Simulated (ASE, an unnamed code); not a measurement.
# A ladder of settings on antifluorite-type Na2S, size series (1488 atoms)

Aim: see how far forces, energy, pressure and gap of antifluorite-type Na2S, size series (1488 atoms) move when the settings change, and what each change costs.

Method: Kohn-Sham DFT, PBE, PAW (set soft_2), localised support functions (medium), in the unnamed code.

## 1. Starting point

The cell holds 1488 atoms: 496 S and 992 Na. Cell: a = 13.080 Å, b = 13.080 Å, c = 202.740 Å, α = 90.0°, β = 90.0°, γ = 90.0°. It derives from Na2S (fluorite-type), repeated 2×2×31. Antifluorite-type Na2S (a = 6.54 Å), 2 x 2 x 31 conventional cells; every coordinate displaced by a Gaussian of 0.03 Å.

What the set-up can't give: The Brillouin zone is sampled at Γ only, in a cell whose shortest periodic width is 13 Å.

## 2. Support functions medium

This cell is solved in support functions at the level medium, which serves as the reference here; no plane-wave run stands beside it.

input.yaml

```yaml
crystal:
  lattice:
    - [13.08, 0.0, 0.0]
    - [0.0, 13.08, 0.0]
    - [0.0, 0.0, 202.74]
  atoms:
    - { symbol: S, position: [0.00351, 0.00317, 0.99986] }
    - { symbol: Na, position: [0.12425, 0.12701, 0.00801] }
    - { symbol: Na, position: [0.37367, 0.3742, 0.0241] }
    - { symbol: S, position: [0.00116, 0.25339, 0.01613] }
    - { symbol: Na, position: [0.12636, 0.37021, 0.0243] }
    - { symbol: Na, position: [0.3769, 0.12525, 0.00809] }
    - { symbol: S, position: [0.25504, 0.99919, 0.0162] }
    - { symbol: Na, position: [0.3777, 0.12219, 0.0241] }
    - { symbol: Na, position: [0.12238, 0.37448, 0.00801] }
    - { symbol: S, position: [0.25219, 0.254, 3.0e-05] }
    - { symbol: Na, position: [0.37557, 0.37577, 0.00821] }
    - { symbol: Na, position: [0.12228, 0.12811, 0.02431] }
    - { symbol: S, position: [0.99884, 0.00173, 0.03205] }
    - { symbol: Na, position: [0.12418, 0.12691, 0.04025] }
    - { symbol: Na, position: [0.37613, 0.3764, 0.05629] }
    - { symbol: S, position: [0.99932, 0.25362, 0.0482] }
    - { symbol: Na, position: [0.12475, 0.37659, 0.05637] }
    - { symbol: Na, position: [0.37628, 0.12955, 0.04036] }
    - { symbol: S, position: [0.25024, 0.99854, 0.04836] }
    - { symbol: Na, position: [0.37606, 0.12019, 0.05641] }
    - { symbol: Na, position: [0.12438, 0.37326, 0.03996] }
    - { symbol: S, position: [0.25272, 0.25262, 0.0322] }
    - { symbol: Na, position: [0.37557, 0.37558, 0.04044] }
    - { symbol: Na, position: [0.12508, 0.12589, 0.05647] }
    - { symbol: S, position: [0.99813, 0.99801, 0.06453] }
    - { symbol: Na, position: [0.12137, 0.12591, 0.07268] }
    - { symbol: Na, position: [0.3756, 0.37467, 0.08861] }
    - { symbol: S, position: [0.99645, 0.25293, 0.08076] }
    - { symbol: Na, position: [0.1221, 0.3698, 0.08883] }
    - { symbol: Na, position: [0.37591, 0.12786, 0.07252] }
    - { symbol: S, position: [0.25034, 0.99893, 0.08049] }
    - { symbol: Na, position: [0.3725, 0.12375, 0.08883] }
    [... 1450 atom lines left out ...]
    - { symbol: S, position: [0.74796, 0.50163, 0.98394] }
    - { symbol: Na, position: [0.87619, 0.62573, 0.99228] }
    - { symbol: Na, position: [0.62731, 0.87139, 0.97568] }
    - { symbol: S, position: [0.74776, 0.74842, 0.96797] }
    - { symbol: Na, position: [0.87793, 0.87788, 0.97561] }
    - { symbol: Na, position: [0.6226, 0.62463, 0.99178] }
kpoints:
  mp_grid: { grid: [1, 1, 1] }
hamiltonian:
  xc: pbe
scf:
  occupations: { method: gaussian, width: 0.05 }
  eigensolver: { kind: { support_functions: { accuracy: medium } } }
  max_iter: 150
output:
  forces: true
  stress: true
  populations: true
  dos:
    method: { smearing: { sigma: 0.1 } }
    de: 0.1
    projected: { site_lists: { Na: [Na], S: [S] } }
  eigenvalues: true
  write_density: true
  write_potential: true
  volumetric_format: npy
```

The run is started by

```bash
$ dft run input.yaml --threads 32 --pin off --max-ram 143360MiB --backend cuda --events-out ev --progress --plain --runs-dir out
```

Numbers of over 12 decimals in the logs are rounded to 6 here.

Output:

```text
Warning: scf.eigensolver.kind.support_functions: disabling space-group detection — the functions' gradient is summed over unrotated k-points, so no spatial operation reduces the k-mesh or symmetrises the density; time reversal is kept, so that k and −k are solved as one point where they differ and the mesh holds both, and exact exchange and, on two spinor components, a DFT+U term hold to it where the run has them: [...]
settings of this run that can trade accuracy for cost: scf.eigensolver.kind.support_functions [...]
Engine: dft, aarch64-unknown-linux-gnu
Pseudopotentials: kind: paw
Pseudopotential: S, paw, valence charge 6, recommended cutoff 420 eV (normal), S.paw
Pseudopotential: Na, paw, valence charge 9, recommended cutoff 420 eV (normal), Na.paw
Functional definition: PBE
  parameter kappa = 0.804
  parameter beta = 0.066725
  exchange = pbe_x(kappa = kappa, mu = beta*pi^2/3)
  correlation = pbe_c(beta = beta)
device memory: the entry about to start is reckoned to put 38.5 GiB on a device that reports 182.5 GiB free
GPU FFT provider: cuFFT
GPU libraries: cuBLAS 13.8.1, cuFFT 12.4.0, cuSOLVER 12.3.2
GPU matrix products: emulated (plane waves: as basis.precision tells), large ones in fixed point in workspaces of 1.00 GiB
Crystal: 1488 atoms, lattice volume = 34686.057 Å³
Basis set: ecut = 420 eV, 677389 PW (Γ), exchange–correlation on 180×180×2880 points (8 copies of the dense FFT grid, shifted against one another)
Bands: 7143, of which v1, the nominal top of the filled ones, is band 5952 counted from 1 (5951 counted from 0)
Symmetry: 1 space group operations
k-points: 1
Non-local potential: S, projectors of the file, l = 0: 2, l = 1: 2, l = 2: 2
Non-local potential: Na, projectors of the file, l = 0: 3, l = 1: 2, l = 2: 1
PAW form: soft (Blöchl's): semilocal exchange-correlation on the pseudo side does not see the compensation charge
PAW one-centre angular grid: S, 110 points (default); XC on 64 Gauss nodes
PAW one-centre angular grid: Na, 110 points (default); XC on 64 Gauss nodes
Initial density: superposition of atomic densities (chi_scale 0.1, normalization cell, long waves kept (reshape's long-wave potential 0.08 eV rms))
Initial wavefunctions: pseudopotential atomic-orbital guess
GPU buffer pool allocated for 11664000 grid points (all kernels)
Functional: x = pbe(κ = 0.804, μ = 0.219515), c = pbe(β = 0.066725)
SCF iter   1: F=—  HF=-1923556.255628 eV  |F-HF|=—  |Δ(HF+E_count)|=         —  Δρ=3.70e-2  dr2=3.67e2  ethr=1.00e-1
preconditioner: auto → Resta (q_TF=auto, 2.283 Å⁻¹)  ε∞=8.7  [insulator: Δε(μ)=2.279 eV  Ē_g=9.076 eV  σ=0.050 eV  W_gap=1.00  n_scr=6982 (ndim 8)  ℏωp=12.6 eV  f_vac=0.000  D(μ)=0.00/eV (n_scr^D=0)  ε∞_Penn≈2.9]
SCF iter   2: F=—  HF=-1923541.346502 eV  |F-HF|=—  |Δ(HF+E_count)|=    1.49e1  Δρ=1.36e-2  dr2=6.54e1  ethr=3.09e-3
SCF iter   3: F=—  HF=-1923545.625302 eV  |F-HF|=—  |Δ(HF+E_count)|=    4.28e0  Δρ=6.17e-3  dr2=2.74e1  ethr=5.50e-4  κ⁻¹=1.0e0(r=1)
SCF iter   4: F=—  HF=-1923547.599566 eV  |F-HF|=—  |Δ(HF+E_count)|=    1.97e0  Δρ=3.59e-3  dr2=7.85e0  ethr=2.30e-4  κ⁻¹=1.2e-1(r=2)
SCF iter   5: F=—  HF=-1923550.515715 eV  |F-HF|=—  |Δ(HF+E_count)|=    2.92e0  Δρ=1.75e-3  dr2=1.25e0  ethr=6.60e-5  κ⁻¹=2.4e-2(r=3)
SCF iter   6: F=—  HF=-1923551.609985 eV  |F-HF|=—  |Δ(HF+E_count)|=    1.09e0  Δρ=7.92e-4  dr2=2.15e-1  ethr=1.05e-5  κ⁻¹=1.3e-3(r=4)
SCF iter   7: F=—  HF=-1923552.129344 eV  |F-HF|=—  |Δ(HF+E_count)|=   5.19e-1  Δρ=2.87e-4  dr2=1.27e-2  ethr=1.80e-6  κ⁻¹=2.5e-5(r=5)
SCF iter   8: F=—  HF=-1923552.174114 eV  |F-HF|=—  |Δ(HF+E_count)|=   4.48e-2  Δρ=5.26e-5  dr2=9.14e-4  ethr=1.07e-7  κ⁻¹=2.7e-6(r=6)
SCF iter   9: F=—  HF=-1923552.192182 eV  |F-HF|=—  |Δ(HF+E_count)|=   1.81e-2  Δρ=5.38e-5  dr2=4.21e-4  ethr=7.68e-9  κ⁻¹=5.3e-7(r=7)
SCF iter  10: F=—  HF=-1923552.203335 eV  |F-HF|=—  |Δ(HF+E_count)|=   1.12e-2  Δρ=6.97e-6  dr2=2.51e-5  ethr=3.54e-9  κ⁻¹=4.6e-7(r=7)
SCF iter  11: F=-1923552.212498 eV  HF=-1923552.212502 eV  |F-HF|=3.52e-6  |Δ(HF+E_count)|=   9.17e-3  Δρ=4.80e-6  dr2=5.70e-6  ethr=2.11e-10
SCF 1 converged in 11 iterations: F = -1923552.350855 eV  dr2 = 5.70e-6
  greatest PAW one-centre occupation: 0.999 electrons in one spin orbital (limit 2), on the Na atom at site 508 (counted from 0), in its partial waves of l = 0
output.dos: on the support functions the solved levels are converged up to 4.468 eV from the Fermi level, so that the curves end at 3.886 eV, below the run's highest bands: a larger scf.n_extra_bands or scf.max_iter (beside forces or a stress its default or more) can extend them
SCF converged after 11 iterations
Stability not checked: this state was not tested for a lower state beside it, because the mixer in use, unlike msr1, does not test its closes by its own steps (another_mixer; see scf.mixing.algorithm and scf.lower_state_search)
Free energy (F): -1923552.350855 eV
Harris-Foulkes:  -1923552.350859 eV  (|F-HF|=3.52e-6)
Internal energy: -1923552.350855 eV  (E = F + TS)
E sigma→0 (E₀):  -1923552.350855 eV
Fermi energy:    3.293327 eV
--- Per-component energies (eV) ---
  E_band       = -219613.532666
  E_kinetic    = 173433.061703
  E_local      = -1399754.551947  (includes V_loc(G=0)·N_el)
  E_nonlocal   = 128315.512508
  E_softening  = 0.131043  (part of E_nonlocal)
  E_grid_corr  = -0.075881  (part of E_nonlocal)
  E_hartree    = 507105.729928
  E_xc         = -87538.995966
  E_vxc        = -93967.813743  (∫ρ·V_xc dr)
  E_paw        = -558763.019421  (= ΣΔE_a)
  E_vpaw       = -41850.092702  (= ΣTr[D̂ρ^β])
  E_aug_tail   = -0.027626  (compensation charges beyond the density's cutoff)
  E_ewald      = -686349.921677
  E_smearing   = -0.000000  (= −TS)
  E_closure    = 0.000000  (closes the sum)
  E_support_correction = -0.138357  (second-order, or where that is not computed along the SCF)
  E_support_correction_error = 1.4e-2  (of E_support_correction; not in F)
  Σ components = -1923552.350855   (vs F -1923552.350855, Δ=0.00e0)
--- Forces (eV/Å), atoms counted from 1 ---
[... 1488 lines of forces left out ...]
  max |Σ_I F_I| component: 3.39e-2 eV/Å
--- Stress (GPa, compression-positive) ---
        0.457979      -0.000733       0.009430
       -0.000733       0.457431      -0.003258
        0.009430      -0.003258       0.413799
  P = ⅓ Tr σ = 0.4431 GPa (4.431 kbar)
--- Band table (eV) ---
[... left out ...]
--- Löwdin populations: 1488 sites ---
  site symbol       q [e]
[... 1488 lines, one an atom, left out ...]
  spilling = 0.003699 (of n_electrons = 11904.000000)
```

The job ended after 44 s (1 × NVIDIA GB200 with 32 threads of Arm Neoverse V2, shared host; peak memory 12 GiB).

That memory is the host's; the program planned up to 38.5 GiB on the GPU. Forces of this run were stored rounded, and per-atom blocks of the log weren't kept.

The program notes that the band table was not solved further than the SCF left it and it switched symmetry off.

Read from the output:

```
free energy                                      : -1923552.3509 eV
free energy per atom                             : -1292.7099 eV/atom
SCF cycles                                       : 11
pressure                                         : 0.4431 GPa
r.m.s. force component                           : 0.1077 eV/Å
longest force                                    : 0.5583 eV/Å
Fermi energy                                     : 3.293 eV
gap (highest filled to lowest empty level) : 2.203 eV
spilling of the projection                       : 0.003699
```

The r.m.s. force component of 0.11 eV/Å and the pressure of 0.44 GPa set the scale for the differences below.

## 3. Functional LDA

LDA has no gradient correction and tends to overbind.

This step: Kohn-Sham DFT, LDA, PAW (set soft_2), localised support functions (medium) (unnamed code).

input.yaml, as its differences from that of step 2:

```diff
@@ -10,3 +10,3 @@
 hamiltonian:
-  xc: pbe
+  xc: lda
 scf:
@@ -24,4 +24 @@
   eigenvalues: true
-  write_density: true
-  write_potential: true
-  volumetric_format: npy
```

Output:

```text
[...]
GPU FFT provider: cuFFT
GPU libraries: cuBLAS 13.8.1, cuFFT 12.4.0, cuSOLVER 12.3.2
[...]
Crystal: 1488 atoms, lattice volume = 34686.057 Å³
Basis set: ecut = 420 eV, 677389 PW (Γ)
Bands: 7143, of which v1, the nominal top of the filled ones, is band 5952 counted from 1 (5951 counted from 0)
Symmetry: 1 space group operations
k-points: 1
[...]
GPU buffer pool allocated for 11664000 grid points (all kernels)
[...]
SCF iter   1: F=—  HF=-1887779.027369 eV  |F-HF|=—  |Δ(HF+E_count)|=         —  Δρ=3.41e-2  dr2=3.13e2  ethr=1.00e-1
[...]
SCF iter  10: F=—  HF=-1887790.202566 eV  |F-HF|=—  |Δ(HF+E_count)|=   1.14e-2  Δρ=8.34e-6  dr2=2.30e-5  ethr=1.12e-9
SCF iter  11: F=-1887790.211736 eV  HF=-1887790.211740 eV  |F-HF|=4.20e-6  |Δ(HF+E_count)|=   9.17e-3  Δρ=4.16e-6  dr2=4.01e-6  ethr=1.94e-10
SCF 1 converged in 11 iterations: F = -1887790.353160 eV  dr2 = 4.01e-6
[...]
SCF converged after 11 iterations
[...]
Free energy (F): -1887790.353160 eV
[...]
Internal energy: -1887790.353160 eV  (E = F + TS)
E sigma→0 (E₀):  -1887790.353160 eV
Fermi energy:    2.917668 eV
[...]
Σ components = -1887790.353160   (vs F -1887790.353160, Δ=0.00e0)
--- Forces (eV/Å), atoms counted from 1 ---
[... 1488 lines of forces left out ...]
  max |Σ_I F_I| component: 3.06e-3 eV/Å
--- Stress (GPa, compression-positive) ---
       -2.000928      -0.000164       0.006772
       -0.000164      -2.001424      -0.003640
        0.006772      -0.003640      -2.043311
  P = ⅓ Tr σ = -2.0152 GPa (-20.152 kbar)
--- Band table (eV) ---
[... left out ...]
--- Löwdin populations: 1488 sites ---
  site symbol       q [e]
[... 1488 lines, one an atom, left out ...]
  spilling = 0.003976 (of n_electrons = 11904.000000)
```

It took 42 s on 1 × NVIDIA GB200 with 32 threads; peak memory 12 GiB; 2.2 min of CPU time.

That memory is the host's; the program planned up to 39.2 GiB on the GPU.

Forces differ from the reference by 12 meV/Å r.m.s., 11 % of their size; the pressure by -2.5 GPa and the gap by -0.22 eV.

## 4. Own harder PAW set

The potentials are swapped, which tests an error that a higher cutoff doesn't remove. Both sets freeze the same number of core electrons.

This step: Kohn-Sham DFT, PBE, PAW (dft set), localised support functions (medium) (unnamed code).

input.yaml, as its differences from that of step 3:

```diff
@@ -10,3 +10,4 @@
 hamiltonian:
-  xc: lda
+  xc: pbe
+  pseudopotentials: { kind: paw, source: dft }
 scf:
```

Output:

```text
[...]
GPU FFT provider: cuFFT
GPU libraries: cuBLAS 13.8.1, cuFFT 12.4.0, cuSOLVER 12.3.2
[...]
Crystal: 1488 atoms, lattice volume = 34686.057 Å³
Basis set: ecut = 700 eV, 1458215 PW (Γ), exchange–correlation on 256×256×4000 points (8 copies of the dense FFT grid, shifted against one another)
Bands: 7143, of which v1, the nominal top of the filled ones, is band 5952 counted from 1 (5951 counted from 0)
Symmetry: 1 space group operations
k-points: 1
[...]
GPU buffer pool allocated for 32768000 grid points (all kernels)
[...]
SCF iter   1: F=—  HF=-1923637.108581 eV  |F-HF|=—  |Δ(HF+E_count)|=         —  Δρ=5.13e-2  dr2=5.06e2  ethr=1.00e-1
[...]
SCF iter  10: F=—  HF=-1923549.477586 eV  |F-HF|=—  |Δ(HF+E_count)|=   2.55e-2  Δρ=7.38e-6  dr2=2.09e-5  ethr=4.60e-10
SCF iter  11: F=-1923549.485377 eV  HF=-1923549.485371 eV  |F-HF|=5.26e-6  |Δ(HF+E_count)|=   7.79e-3  Δρ=3.30e-6  dr2=5.68e-6  ethr=1.75e-10
SCF 1 converged in 11 iterations: F = -1923549.622931 eV  dr2 = 5.68e-6
[...]
SCF converged after 11 iterations
[...]
Free energy (F): -1923549.622931 eV
[...]
Internal energy: -1923549.622931 eV  (E = F + TS)
E sigma→0 (E₀):  -1923549.622931 eV
Fermi energy:    3.116276 eV
[...]
Σ components = -1923549.622931   (vs F -1923549.622931, Δ=0.00e0)
--- Forces (eV/Å), atoms counted from 1 ---
[... 1488 lines of forces left out ...]
  max |Σ_I F_I| component: 2.10e-2 eV/Å
--- Stress (GPa, compression-positive) ---
        0.465066      -0.000831       0.009446
       -0.000831       0.464514      -0.003279
        0.009446      -0.003279       0.441174
  P = ⅓ Tr σ = 0.4569 GPa (4.569 kbar)
--- Band table (eV) ---
[... left out ...]
--- Löwdin populations: 1488 sites ---
  site symbol       q [e]
[... 1488 lines, one an atom, left out ...]
  spilling = 0.003721 (of n_electrons = 11904.000000)
```

Elapsed: 59 s, on 1 × NVIDIA GB200 with 32 threads; peak memory 28 GiB.

That memory is the host's; the program planned up to 79.2 GiB on the GPU.

Keys that differ from the reference: hamiltonian.pseudopotentials.kind = "paw" and hamiltonian.pseudopotentials.source = "dft".

Forces differ from the reference by 1.2 meV/Å r.m.s., 1.1 % of their size.

## 5. All settings compared

Differences are against the support-function reference (Kohn-Sham DFT, PBE, PAW (set soft_2), localised support functions (medium)), whose r.m.s. force component is 0.108 eV/Å. Times are for 1 × NVIDIA GB200 with 32 threads of Arm Neoverse V2, shared host. The reference's time includes grids, which some other runs skip.

```
               run  Δ force, r.m.s. (meV/Å)  share of r.m.s. force (%)  Δ pressure (GPa)  Δ gap (eV)  cycles  time  host memory (GiB)  planned on the GPU (GiB)
         reference                        -                          -                 -           -      11  44 s                 12                        38
    functional LDA                     12.1                       11.2             -2.46      -0.224      11  42 s                 12                        39
own harder PAW set                     1.16                       1.07            0.0138      3.0e-4      11  59 s                 28                        79
```

## 6. The reference in detail

With the settings judged, the reference run is read for its physics.

Length of the force by element:

```
element  coordination  atoms  mean length of the force (eV/Å)  spread   least   most
     Na           all    992                            0.138  0.0599  0.0162  0.432
      S           all    496                            0.223  0.0962  0.0192  0.558
```

Löwdin charges by element (they lack the spilled electrons, 0.030 e an atom on average):

```
element  coordination  atoms  mean charge (e)  spread  least   most
     Na           all    992            0.635  8.0e-4  0.632  0.638
      S           all    496            -1.18  0.0021  -1.19  -1.18
```

(Continued in part 2 of 2.)

[Logs are printed without paths, hosts, clocks, repeated set-up lines and the standing remarks that a program may print on its own settings, such as how far it seeks lower states.]

[Hosts, paths, dates, database ids (printed as entryN), source tags and the programs' standing remarks are cut or masked in the printed files.]
